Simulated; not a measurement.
Computed results, one entry a study.

```json
{"subject": "I(V) of Pt(110) + 4 layers Ag(110) / 4.0 Å vacuum / Pt(110)", "lattice_ang": [[2.7731, 0.0, 0.0], [0.0, 3.9218, 0.0], [0.0, 0.0, 68.5526]], "atoms": [["Pt", 0.0, 0.0, 0.1021], ["Pt", 0.5, 0.5, 0.1223], ["Pt", 0.0, 0.0, 0.1426], ["Pt", 0.5, 0.5, 0.1628], ["Pt", 0.0, 0.0, 0.183], ["Pt", 0.5, 0.5, 0.2032], ["Pt", 0.0, 0.0, 0.2235], ["Pt", 0.5, 0.5, 0.2437], ["Pt", 0.0, 0.0, 0.2639], ["Pt", 0.5, 0.5, 0.2841], ["Pt", 0.0, 0.0, 0.3044], ["Pt", 0.5, 0.5, 0.3246], ["Pt", 0.0, 0.0, 0.3448], ["Pt", 0.5, 0.5, 0.3651], ["Pt", 0.0, 0.0, 0.3853], ["Pt", 0.5, 0.5, 0.4055], ["Pt", 0.0, 0.0, 0.4257], ["Ag", 0.5, 0.5, 0.4473], ["Ag", 0.0, 0.0, 0.4702], ["Ag", 0.5, 0.5, 0.493], ["Ag", 0.0, 0.0, 0.5159], ["Pt", 0.0, 0.0, 0.5743], ["Pt", 0.5, 0.5, 0.5945], ["Pt", 0.0, 0.0, 0.6147], ["Pt", 0.5, 0.5, 0.6349], ["Pt", 0.0, 0.0, 0.6552], ["Pt", 0.5, 0.5, 0.6754], ["Pt", 0.0, 0.0, 0.6956], ["Pt", 0.5, 0.5, 0.7159], ["Pt", 0.0, 0.0, 0.7361], ["Pt", 0.5, 0.5, 0.7563], ["Pt", 0.0, 0.0, 0.7765], ["Pt", 0.5, 0.5, 0.7968], ["Pt", 0.0, 0.0, 0.817], ["Pt", 0.5, 0.5, 0.8372], ["Pt", 0.0, 0.0, 0.8574], ["Pt", 0.5, 0.5, 0.8777], ["Pt", 0.0, 0.0, 0.8979]], "method": "plane-wave DFT, PBE, PAW files; density and current solved under bias between two reservoirs (Landauer), atoms on ideal sites (and 1 further level or step)", "program": "unnamed code", "settings_of_one_run": "cutoff 420 eV, 7×5×1 k-mesh, Fermi-Dirac occupations, smearing width 0.1 eV, lead face Pt(110), overlayer Ag(110), overlayer layers 4, gap 4 A, plane to plane", "cost": "1 run, 85 min in all on 4 threads of Arm Neoverse V1, shared host (the runs of this entry)", "notes": "The program’s warnings: xc potential rough in thin density. On every other k-point the current differs by up to 4.9 % (at -0.5 V), a sign, though no proof, that the mesh serves. Spin-orbit coupling is left out, which matters for Pt.", "results": {"conductance_at_0_v": "2.5e14 S/m²", "current_density_at_minus_1_v": "-2.62e14 A/m²", "current_density_at_minus_0p5_v": "-1.36e14 A/m²", "current_density_at_0p5_v": "1.04e14 A/m²", "current_density_at_1_v": "2.00e14 A/m²", "voltage_drop_at_1_v": "0.953 V"}}
```

[Logs are printed without paths, hosts, clocks, repeated set-up lines and the standing remarks that a program may print on its own settings, such as how far it seeks lower states.]

[Hosts, paths, dates, database ids (printed as entryN), source tags and the programs' standing remarks are cut or masked in the printed files.]
